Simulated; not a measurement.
# Simulated STM of Ir(100)-(3x1) missing row, part 4 of 4

What would an STM show on Ir(100)-(3x1) missing row at several biases?

Plane-wave DFT, PBE, built-in PAW (the session's first sound run).

So far, work function, upper face (eV): step 2 (relaxing the slab, PBE) 5.25; step 3 (band densities for the images, PBE) 5.26; step 4 (another functional: hamiltonian.xc = "lda") 5.61; step 5 (another functional: hamiltonian.xc = "rpbe") 5.11.

## 7. Varying the input: basis.ecutrho_ratio = 8 and hamiltonian.xc = "rpbe"

This step: plane-wave DFT, PBE, built-in PAW; Tersoff-Hamann images, but for the change named below.

Another changed input: it repeats the earlier run that gave the images with basis.ecutrho_ratio to 8 and hamiltonian.xc from pbe to rpbe; its output block differs too.

The input, input.yaml:

```yaml
crystal:
  lattice:
    - [8.1458701193, 0.0, 0.0]
    - [0.0, 2.7152900398, 0.0]
    - [0.0, 0.0, 22.76]
  atoms:
    - { symbol: Ir, position: [0.1666666667, 0.5, 0.3734622144] }
    - { symbol: Ir, position: [0.5000000017, 0.5, 0.3734622144] }
    - { symbol: Ir, position: [0.8333333317, 0.5, 0.3734622144] }
    - { symbol: Ir, position: [1.7e-09, 0.0, 0.4578207381] }
    - { symbol: Ir, position: [0.3333333317, 0.0, 0.4578207381] }
    - { symbol: Ir, position: [0.6666666667, 0.0, 0.4578207381] }
    - { symbol: Ir, position: [0.1666666667, 0.5, 0.5402425269] }
    - { symbol: Ir, position: [0.5067820634, 0.5, 0.545267178] }
    - { symbol: Ir, position: [0.8265512699, 0.5, 0.545267178] }
    - { symbol: Ir, position: [0.0038448842, 0.0, 0.6216137125] }
    - { symbol: Ir, position: [0.3294884491, 0.0, 0.6216137125] }
kpoints:
  mp_grid: { grid: [8, 22, 1] }
hamiltonian:
  xc: rpbe
scf:
  occupations: { method: fermi_dirac, width: 0.05 }
  convergence: { dr2_threshold: 1.0e-09 }
  n_extra_bands: 23
efield:
  axis: 3
  dipole_correction: true
  ramp_position: 0.97
  ramp_width: 0.06
output:
  band_densities: [{ e_range: [-0.4, 0] }, { e_range: [0, 0.4] }]
  write_potential: true
  write_density: true
  volumetric_format: npy
basis:
  ecutrho_ratio: 8
```

Command:

```console
dft run input.yaml --threads 4 --pin off --max-ram 6144MiB --backend cpu --events-out ev --progress --plain --runs-dir out
```

Numbers of over 12 decimals in the logs are rounded to 6 here.

The program printed:

```text
[...]
Crystal: 11 atoms, lattice volume = 503.415 Å³
Basis set: ecut = 420 eV, 9935 PW (Γ)
Bands: 117, of which v1, the nominal top of the filled ones, is band 94 counted from 1 (93 counted from 0)
Symmetry: 4 space group operations
[...]
k-points: 60 of 176
[...]
SCF iter   1: F=—  HF=-131428.540345 eV  |F-HF|=—  |Δ(HF+E_count)|=         —  Δρ=7.56e-3  dr2=1.69e0  ethr=1.77e-3  p=0.016 e·Å  D=5.65e-3 V/Å  ΔV_dip=-0.13 eV  dr2_dipole=2.64e-1  V_vac-E_F(+/−)=4.98/5.11 eV  ⟨swp⟩=8.0  Hψ=29824  notcnv=0  defer=280
[...]
SCF iter  12: F=-131428.505758 eV  HF=-131428.505758 eV  |F-HF|=1.75e-10  |Δ(HF+E_count)|=  2.62e-10  Δρ=1.46e-7  dr2=5.72e-10  ethr=1.00e-12  p=0.033 e·Å  D=1.18e-2 V/Å  ΔV_dip=-0.27 eV  dr2_dipole=6.02e-11  V_vac-E_F(+/−)=5.11/5.38 eV  ⟨swp⟩=15.3  Hψ=28011  notcnv=0
SCF 1 converged in 12 iterations: F = -131428.505758 eV  dr2 = 5.72e-10
[...]
SCF converged after 12 iterations
Free energy (F): -131428.505758 eV
[...]
Internal energy: -131428.369622 eV  (E = F + TS)
E sigma→0 (E₀):  -131428.437690 eV
Entropy (-TS):   -0.136136 eV (-12.376 meV/atom)
Fermi energy:    4.332029 eV
Dipole field:    D = 0.011772 V/Å  (p = 0.032751 e·Å, saw-weighted, corrected)
Work function:   Φ+ = 5.1092 eV   Φ− = 5.3772 eV
[...]
--- Band table (eV; the first three rows and the last of 60) ---
  k-point 0: bands = [... 90 lower, 3.8798, 3.9107, 4.0740, 4.1364, 4.2642, 4.3871, 4.6389, 4.6772, ... 19 higher]
  k-point 1: bands = [... 90 lower, 3.8431, 4.0315, 4.1045, 4.1088, 4.2713, 4.3447, 4.4284, 4.7205, ... 19 higher]
  k-point 2: bands = [... 90 lower, 3.6810, 3.8258, 4.0979, 4.1166, 4.2211, 4.4418, 4.4724, 4.5669, ... 19 higher]
  k-point 59: bands = [... 90 lower, 4.7143, 4.8302, 5.0881, 5.1063, 5.3832, 5.5877, 5.9123, 6.0572, ... 19 higher]
--- Band densities, each state counted as filled ---
  window                                       electrons  max residual (eV)  cut levels
  e_range: [-0.4, 0]                            6.420455             2.9e-6           0
  e_range: [0, 0.4]                             5.840909             1.3e-5           0
```

Run time: 2.8 min. Hardware: 4 threads of Arm Neoverse V1, shared host; peak memory 4 GiB; 11 min of CPU time.

Numbers from this step:

- dipole along the normal: 0.03275 e·Å
- step between the vacuum levels: -0.2679 eV

Tip height over the top atom over a1 and a2. Constant current at the density 1.491e-04 e/Å^3, sample bias -0.4 V.

Values in Å, 12 rows by 16 columns, each cell a mean:
```
3.21 3.20 3.17 3.17 3.20 3.21 3.14 3.00 2.77 2.43 2.09 2.18 2.55 2.87 3.06 3.17
3.20 3.19 3.16 3.16 3.19 3.20 3.14 2.99 2.76 2.42 2.07 2.17 2.54 2.86 3.05 3.16
3.18 3.17 3.14 3.14 3.17 3.18 3.12 2.98 2.75 2.40 2.04 2.14 2.52 2.84 3.04 3.15
3.17 3.15 3.11 3.11 3.15 3.16 3.11 2.96 2.73 2.38 2.01 2.11 2.50 2.83 3.02 3.13
3.15 3.13 3.09 3.09 3.13 3.15 3.09 2.95 2.72 2.36 1.98 2.09 2.48 2.81 3.01 3.12
3.14 3.12 3.08 3.08 3.12 3.14 3.09 2.94 2.71 2.35 1.97 2.07 2.47 2.81 3.00 3.11
3.14 3.12 3.08 3.08 3.13 3.14 3.09 2.95 2.71 2.35 1.97 2.08 2.47 2.81 3.01 3.11
3.16 3.13 3.10 3.10 3.14 3.15 3.10 2.95 2.72 2.37 2.00 2.10 2.49 2.82 3.01 3.12
3.17 3.16 3.12 3.13 3.16 3.17 3.11 2.97 2.74 2.39 2.03 2.13 2.51 2.84 3.03 3.14
3.19 3.18 3.15 3.15 3.18 3.19 3.13 2.98 2.75 2.41 2.06 2.15 2.53 2.85 3.04 3.16
3.20 3.19 3.17 3.17 3.20 3.20 3.14 2.99 2.77 2.43 2.08 2.17 2.54 2.86 3.05 3.17
3.21 3.20 3.17 3.18 3.21 3.21 3.15 3.00 2.77 2.44 2.09 2.18 2.55 2.87 3.06 3.17
```
Columns: a1 from 0 to 0.975; rows upwards: a2 from 0 to 0.963.

Tip height over the top atom over a1 and a2. Constant current at the density 1.660e-04 e/Å^3, sample bias +0.4 V.

Values in Å, 12 rows by 16 columns, each cell a mean:
```
3.21 3.14 3.05 3.06 3.15 3.21 3.20 3.08 2.88 2.57 2.27 2.35 2.67 2.96 3.13 3.21
3.20 3.12 3.03 3.04 3.14 3.20 3.18 3.07 2.87 2.56 2.26 2.34 2.66 2.95 3.12 3.20
3.18 3.10 3.00 3.01 3.11 3.18 3.17 3.05 2.85 2.53 2.23 2.31 2.64 2.94 3.10 3.18
3.15 3.07 2.96 2.97 3.09 3.16 3.15 3.03 2.83 2.51 2.20 2.28 2.62 2.92 3.08 3.16
3.13 3.04 2.92 2.93 3.06 3.14 3.13 3.02 2.81 2.48 2.17 2.25 2.59 2.90 3.07 3.14
3.12 3.03 2.90 2.92 3.04 3.13 3.12 3.01 2.80 2.47 2.15 2.24 2.58 2.89 3.06 3.14
3.13 3.03 2.91 2.92 3.05 3.13 3.12 3.01 2.80 2.48 2.15 2.24 2.59 2.89 3.06 3.14
3.14 3.05 2.94 2.95 3.07 3.15 3.14 3.02 2.82 2.49 2.18 2.26 2.60 2.90 3.07 3.15
3.16 3.08 2.98 2.99 3.10 3.17 3.16 3.04 2.84 2.52 2.21 2.29 2.63 2.92 3.09 3.17
3.19 3.11 3.02 3.02 3.13 3.19 3.18 3.06 2.86 2.55 2.24 2.32 2.65 2.94 3.11 3.19
3.20 3.13 3.04 3.05 3.15 3.21 3.19 3.07 2.87 2.56 2.26 2.34 2.67 2.96 3.12 3.21
3.21 3.14 3.05 3.06 3.16 3.22 3.20 3.08 2.88 2.57 2.28 2.35 2.68 2.97 3.13 3.21
```
Columns: a1 from 0 to 0.975; rows upwards: a2 from 0 to 0.963.

| quantity | this run | earlier run | difference |
| --- | --- | --- | --- |
| work function, upper face (eV) | 5.109 | 5.260 | -0.15 |
| work function, lower face (eV) | 5.377 | 5.533 | -0.16 |
| dipole along the normal (e·Å) | 0.03275 | 0.03331 | -5.6e-4 |
| decay constant at -0.4 V (Å⁻¹) | 1.262 | 1.287 | -0.025 |
| corrugation at -0.4 V, setpoint from 3 Å (Å) | 1.326 | 1.305 | 0.021 |
| decay constant at +0.4 V (Å⁻¹) | 1.196 | 1.224 | -0.028 |
| corrugation at +0.4 V, setpoint from 3 Å (Å) | 1.140 | 1.133 | 0.0079 |

What moves beyond 0.01 in its unit (for the dipole 0.5 % and 5e-5 e·Å, for corrugations under 0.1 Å a tenth of their size): work function, lower face (-0.156 eV), work function, upper face (-0.151 eV), dipole along the normal (-0.000562 e·Å), decay constant at +0.4 V (-0.028 Å⁻¹) and decay constant at -0.4 V (-0.025 Å⁻¹), among others.

## 8. Summary of results

- work function: 5.26 eV
- filled states, sample bias -0.05 V, setpoint the mean density at 3 Å: corrugation 1.0 Å, highest over Ir
- filled states, sample bias -0.05 V, setpoint the mean density at 5 Å: corrugation 0.49 Å, highest 1.3 Å off the nearest upper atom (Ir)
- filled states, sample bias -0.4 V, setpoint the mean density at 3 Å: corrugation 1.3 Å, highest over Ir
- filled states, sample bias -0.4 V, setpoint the mean density at 5 Å: corrugation 0.59 Å, highest 1.3 Å off the nearest upper atom (Ir)
- filled states, sample bias -1.2 V, setpoint the mean density at 3 Å: corrugation 1.4 Å, highest over Ir
- filled states, sample bias -1.2 V, setpoint the mean density at 5 Å: corrugation 0.69 Å, highest 1.3 Å off the nearest upper atom (Ir)
- empty states, sample bias +0.05 V, setpoint the mean density at 3 Å: corrugation 1.2 Å, highest over Ir
- empty states, sample bias +0.05 V, setpoint the mean density at 5 Å: corrugation 0.68 Å, highest 1.3 Å off the nearest upper atom (Ir)
- empty states, sample bias +0.4 V, setpoint the mean density at 3 Å: corrugation 1.1 Å, highest over Ir
- empty states, sample bias +0.4 V, setpoint the mean density at 5 Å: corrugation 0.42 Å, highest over Ir
- empty states, sample bias +1.2 V, setpoint the mean density at 3 Å: corrugation 1.2 Å, highest over Ir
- empty states, sample bias +1.2 V, setpoint the mean density at 5 Å: corrugation 0.50 Å, highest over Ir

In words: The bright spots lie over Ir or, by bias and height, over a site between the upper atoms in the filled states and over Ir or, by bias and height, over a site between the upper atoms in the empty states, with corrugations from 0.42 to 1.4 Å. Between 3 and 5 Å the density falls as exp(−2κz) with κ from 1.16 to 1.30 Å⁻¹, so the current drops by a factor of 10 to 14 per ångström. Windows of 0.1 eV or less hold few states of the mesh, so their images are sensitive to sampling. The Tersoff-Hamann model takes an s-wave tip and leaves out forces between tip and sample. The in-plane cell was held at the value typed in, not relaxed. Spin-orbit coupling is left out, which matters for the bands of elements this heavy.

[Logs are printed without paths, hosts, clocks, repeated set-up lines and the standing remarks that a program may print on its own settings, such as how far it seeks lower states.]

[Hosts, paths, dates, database ids (printed as entryN), source tags and the programs' standing remarks are cut or masked in the printed files.]
